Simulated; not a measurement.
# Simulated STM of Al(511), part 4 of 4

Wanted: filled- and empty-state images of Al(511).

Plane-wave DFT, PBE, built-in PAW (the session's first sound run).

So far, work function, upper face (eV): step 2 (relaxation, PBE) 4.16; step 3 (band densities for the images, PBE) 4.16; step 4 (another functional: hamiltonian.xc = "rpbe") 4.10; step 5 (another functional: hamiltonian.xc = "r2scan") 4.24.

## Step 6: The same run with other settings

This step: plane-wave DFT, PBE, built-in PAW; Tersoff-Hamann images.

A run with a changed input: it repeats the earlier run that gave the images with kpoints.mp_grid.grid from [22, 8, 1] to [5, 2, 1]; its output block differs too.

input.yaml

```yaml
crystal:
  lattice:
    - [2.86378246, 0.0, 0.0]
    - [-1.43189123, 7.44032509, 0.0]
    - [0.0, 0.0, 24.7942286341]
  atoms:
    - { symbol: Al, position: [0.555555555, 0.11111111, 0.3428217157] }
    - { symbol: Al, position: [0.74074074, 0.48148148, 0.3742573726] }
    - { symbol: Al, position: [0.925925925, 0.85185185, 0.4056930294] }
    - { symbol: Al, position: [0.1074698041, 0.2177934432, 0.4387797812] }
    - { symbol: Al, position: [0.2884195651, 0.5835807123, 0.4678334005] }
    - { symbol: Al, position: [0.4700372454, 0.948078149, 0.5024889384] }
    - { symbol: Al, position: [0.6503983687, 0.3090579842, 0.5329907746] }
    - { symbol: Al, position: [0.8306601279, 0.6743934134, 0.5611674374] }
    - { symbol: Al, position: [0.0148467583, 0.0474383383, 0.6003921519] }
    - { symbol: Al, position: [0.1987741197, 0.4115101914, 0.6268715491] }
    - { symbol: Al, position: [0.3780063616, 0.7737361336, 0.6544876959] }
kpoints:
  mp_grid: { grid: [5, 2, 1] }
hamiltonian:
  xc: pbe
scf:
  occupations: { method: fermi_dirac, width: 0.05 }
  convergence: { dr2_threshold: 1.0e-09 }
  n_extra_bands: 23
efield:
  axis: 3
  dipole_correction: true
  ramp_position: 0.97
  ramp_width: 0.06
output:
  band_densities: [{ e_range: [-1.0, 0] }, { e_range: [0, 1.0] }]
  write_potential: true
  write_density: true
  volumetric_format: npy
```

Run with:

```sh
dft run input.yaml --threads 2 --pin off --max-ram 3072MiB --backend cpu --events-out ev --progress --plain --runs-dir out
```

Numbers of over 12 decimals in the logs are rounded to 6 here.

The program printed:

```text
[...]
Crystal: 11 atoms, lattice volume = 528.302 Å³
Basis set: ecut = 420 eV, 10339 PW (Γ)
Bands: 40, of which v1, the nominal top of the filled ones, is band 17 counted from 1 (16 counted from 0)
Symmetry: 1 space group operations
[...]
k-points: 6 of 10 (time reversal used)
[...]
SCF iter   1: F=—  HF=-5909.740496 eV  |F-HF|=—  |Δ(HF+E_count)|=         —  Δρ=2.26e-3  dr2=6.94e-2  ethr=1.77e-3  p=-0.001 e·Å  D=-1.72e-4 V/Å  ΔV_dip=0.00 eV  dr2_dipole=1.13e-3  V_vac-E_F(+/−)=4.00/4.00 eV  ⟨swp⟩=8.2  Hψ=1367  notcnv=0  defer=54
[...]
SCF iter   9: F=-5909.722594 eV  HF=-5909.722594 eV  |F-HF|=2.69e-10  |Δ(HF+E_count)|=   2.32e-9  Δρ=1.84e-7  dr2=7.50e-10  ethr=3.03e-12  p=-0.003 e·Å  D=-1.12e-3 V/Å  ΔV_dip=0.03 eV  dr2_dipole=4.38e-11  V_vac-E_F(+/−)=4.11/4.08 eV  ⟨swp⟩=20.0  Hψ=1649  notcnv=0
SCF 1 converged in 9 iterations: F = -5909.722594 eV  dr2 = 7.50e-10
[...]
SCF converged after 9 iterations
Free energy (F): -5909.722594 eV
[...]
Internal energy: -5909.688285 eV  (E = F + TS)
E sigma→0 (E₀):  -5909.705439 eV
Entropy (-TS):   -0.034309 eV (-3.119 meV/atom)
Fermi energy:    0.131689 eV
Dipole field:    D = -0.001117 V/Å  (p = -0.003261 e·Å, saw-weighted, corrected)
Work function:   Φ+ = 4.1077 eV   Φ− = 4.0800 eV
[...]
--- Band table (eV; the first three rows and the last of 6) ---
  k-point 0: bands = [... 13 lower, -1.1130, -0.2986, -0.2639, -0.0175, 0.7227, 1.1072, 1.7866, 1.8384, ... 19 higher]
  k-point 1: bands = [... 13 lower, -1.9066, -1.3865, -1.1595, 0.1980, 0.8772, 0.9987, 1.4509, 2.8151, ... 19 higher]
  k-point 2: bands = [... 13 lower, -0.6085, -0.4688, 0.3578, 0.6062, 0.8373, 1.3003, 1.6307, 2.1262, ... 19 higher]
  k-point 5: bands = [... 13 lower, -1.0424, -0.9344, -0.6085, -0.2072, 0.0183, 0.2781, 0.5516, 0.7030, ... 19 higher]
--- Band densities, each state counted as filled ---
  window                                       electrons  max residual (eV)  cut levels
  e_range: [-1, 0]                              4.600000             6.0e-6           0
  e_range: [0, 1]                               6.600000             2.0e-4           0
```

The job ended after 3.1 s (2 threads of AMD EPYC 9R45, shared host; peak memory 0.66 GiB).

```tsv
quantity	this run	earlier run	difference
work function, upper face (eV)	4.108	4.158	-0.050
dipole along the normal (e·Å)	-0.003261	-7.53e-4	-0.0025
decay constant at -1 V (Å⁻¹)	1.201	1.207	-0.0062
corrugation at -1 V, setpoint from 3 Å (Å)	1.214	1.136	0.078
decay constant at +1 V (Å⁻¹)	1.071	1.081	-0.0096
corrugation at +1 V, setpoint from 3 Å (Å)	1.031	1.111	-0.081
```

What moves beyond 0.01 in its unit (for the dipole 0.5 % and 5e-5 e·Å, for corrugations under 0.1 Å a tenth of their size): dipole along the normal (-0.00251 e·Å), corrugation at +1 V, setpoint from 3 Å (-0.0807 Å), corrugation at -1 V, setpoint from 3 Å (+0.0785 Å) and work function, upper face (-0.0502 eV).

The change shows in the results, which are not taken further.

## Step 7: A changed input

Another changed input: it repeats the earlier run that gave the images with efield.dipole_correction from true to false and efield.amplitude to 0.05; its output block differs too.

input.yaml, as its differences from that of step 6:

```diff
@@ -18,3 +18,3 @@
 kpoints:
-  mp_grid: { grid: [5, 2, 1] }
+  mp_grid: { grid: [22, 8, 1] }
 hamiltonian:
@@ -27,5 +27,6 @@
   axis: 3
-  dipole_correction: true
+  dipole_correction: false
   ramp_position: 0.97
   ramp_width: 0.06
+  amplitude: 0.05
 output:
```

The program printed:

```text
[...]
Crystal: 11 atoms, lattice volume = 528.302 Å³
Basis set: ecut = 420 eV, 10339 PW (Γ)
Bands: 40, of which v1, the nominal top of the filled ones, is band 17 counted from 1 (16 counted from 0)
Symmetry: 1 space group operations
[...]
k-points: 90 of 176 (time reversal used)
[...]
SCF iter   1: F=—  HF=-5909.929076 eV  |F-HF|=—  |Δ(HF+E_count)|=         —  Δρ=2.32e-3  dr2=1.34e0  ethr=1.77e-3  p=-0.001 e·Å  V_vac-E_F(+/−)=4.64/3.51 eV  ⟨swp⟩=8.3  Hψ=20391  notcnv=0  defer=867
[...]
SCF iter   8: F=-5909.880566 eV  HF=-5909.880566 eV  |F-HF|=1.70e-10  |Δ(HF+E_count)|=   5.03e-9  Δρ=1.70e-7  dr2=3.61e-10  ethr=3.03e-12  p=0.102 e·Å  V_vac-E_F(+/−)=4.65/3.60 eV  ⟨swp⟩=22.3  Hψ=26873  notcnv=0
SCF 1 converged in 8 iterations: F = -5909.880566 eV  dr2 = 3.61e-10
[...]
SCF converged after 8 iterations
Free energy (F): -5909.880566 eV
[...]
Internal energy: -5909.839656 eV  (E = F + TS)
E sigma→0 (E₀):  -5909.860111 eV
Entropy (-TS):   -0.040910 eV (-3.719 meV/atom)
Fermi energy:    0.055765 eV
Dipole field:    D = 0.035061 V/Å  (p = 0.102364 e·Å, saw-weighted)
Work function:   not extracted (applied field tilts the vacuum); planar V_es + V_field profile in the machine report
[...]
--- Band table (eV; the first three rows and the last of 90) ---
  k-point 0: bands = [... 13 lower, -1.1019, -0.2614, -0.2260, -0.0029, 0.7688, 1.1637, 1.7912, 1.8559, ... 19 higher]
  k-point 1: bands = [... 13 lower, -1.3343, -1.1118, -0.3048, 0.1982, 1.0447, 1.5462, 1.5732, 2.1236, ... 19 higher]
  k-point 2: bands = [... 13 lower, -1.6229, -1.2438, -0.5765, 0.1577, 0.6719, 1.5355, 2.2723, 2.3600, ... 19 higher]
  k-point 89: bands = [... 13 lower, -1.7041, -0.8162, -0.5908, -0.4166, -0.3790, 0.5079, 0.7374, 1.1182, ... 19 higher]
--- Band densities, each state counted as filled ---
  window                                       electrons  max residual (eV)  cut levels
  e_range: [-1, 0]                              4.693182             8.4e-6           0
  e_range: [0, 1]                               5.250000             4.6e-4           0
```

Elapsed: 41 s, on 2 threads; peak memory 2.2 GiB.

```tsv
quantity	this run	earlier run	difference
dipole along the normal (e·Å)	0.1024	-7.53e-4	0.10
decay constant at -1 V (Å⁻¹)	1.240	1.207	0.032
corrugation at -1 V, setpoint from 3 Å (Å)	1.123	1.136	-0.013
decay constant at +1 V (Å⁻¹)	1.117	1.081	0.037
corrugation at +1 V, setpoint from 3 Å (Å)	1.095	1.111	-0.016
```

The applied field differs between the two, so the dipoles differ in any case.

With the dipole correction off, the periodic images add a field of their own to the typed one.

Besides the dipole, what moves beyond 0.01 in its unit (for the dipole 0.5 % and 5e-5 e·Å, for corrugations under 0.1 Å a tenth of their size): decay constant at +1 V (+0.0365 Å⁻¹), decay constant at -1 V (+0.0322 Å⁻¹), corrugation at +1 V, setpoint from 3 Å (-0.0164 Å) and corrugation at -1 V, setpoint from 3 Å (-0.0126 Å).

These numbers are not those of the isolated slab.

## Step 8: Summary of results

```
work function                                                       : 4.16 eV
filled states, sample bias -0.3 V, setpoint the mean density at 3 Å : corrugation 1.2 Å, highest over Al
filled states, sample bias -0.3 V, setpoint the mean density at 5 Å : corrugation 0.75 Å, highest over Al
filled states, sample bias -1 V, setpoint the mean density at 3 Å   : corrugation 1.1 Å, highest over Al
filled states, sample bias -1 V, setpoint the mean density at 5 Å   : corrugation 0.74 Å, highest over Al
filled states, sample bias -2 V, setpoint the mean density at 3 Å   : corrugation 1.1 Å, highest over Al
filled states, sample bias -2 V, setpoint the mean density at 5 Å   : corrugation 0.78 Å, highest over Al
empty states, sample bias +0.3 V, setpoint the mean density at 3 Å  : corrugation 1.1 Å, highest over Al
empty states, sample bias +0.3 V, setpoint the mean density at 5 Å  : corrugation 1.0 Å, highest over Al
empty states, sample bias +1 V, setpoint the mean density at 3 Å    : corrugation 1.1 Å, highest over Al
empty states, sample bias +1 V, setpoint the mean density at 5 Å    : corrugation 0.92 Å, highest over Al
empty states, sample bias +2 V, setpoint the mean density at 3 Å    : corrugation 0.97 Å, highest over Al
empty states, sample bias +2 V, setpoint the mean density at 5 Å    : corrugation 0.58 Å, highest over Al
```

What this shows: The bright spots lie over Al in the filled states and over Al in the empty states, with corrugations from 0.58 to 1.2 Å. Between 3 and 5 Å the density falls as exp(−2κz) with κ from 0.92 to 1.23 Å⁻¹, so the current drops by a factor of 6.3 to 12 per ångström. On this stepped face the corrugation is mostly the profile of the step. The Tersoff-Hamann model takes an s-wave tip and leaves out forces between tip and sample. The in-plane cell was held at the value typed in, not relaxed.

[Logs are printed without paths, hosts, clocks, repeated set-up lines and the standing remarks that a program may print on its own settings, such as how far it seeks lower states.]

[Hosts, paths, dates, database ids (printed as entryN), source tags and the programs' standing remarks are cut or masked in the printed files.]
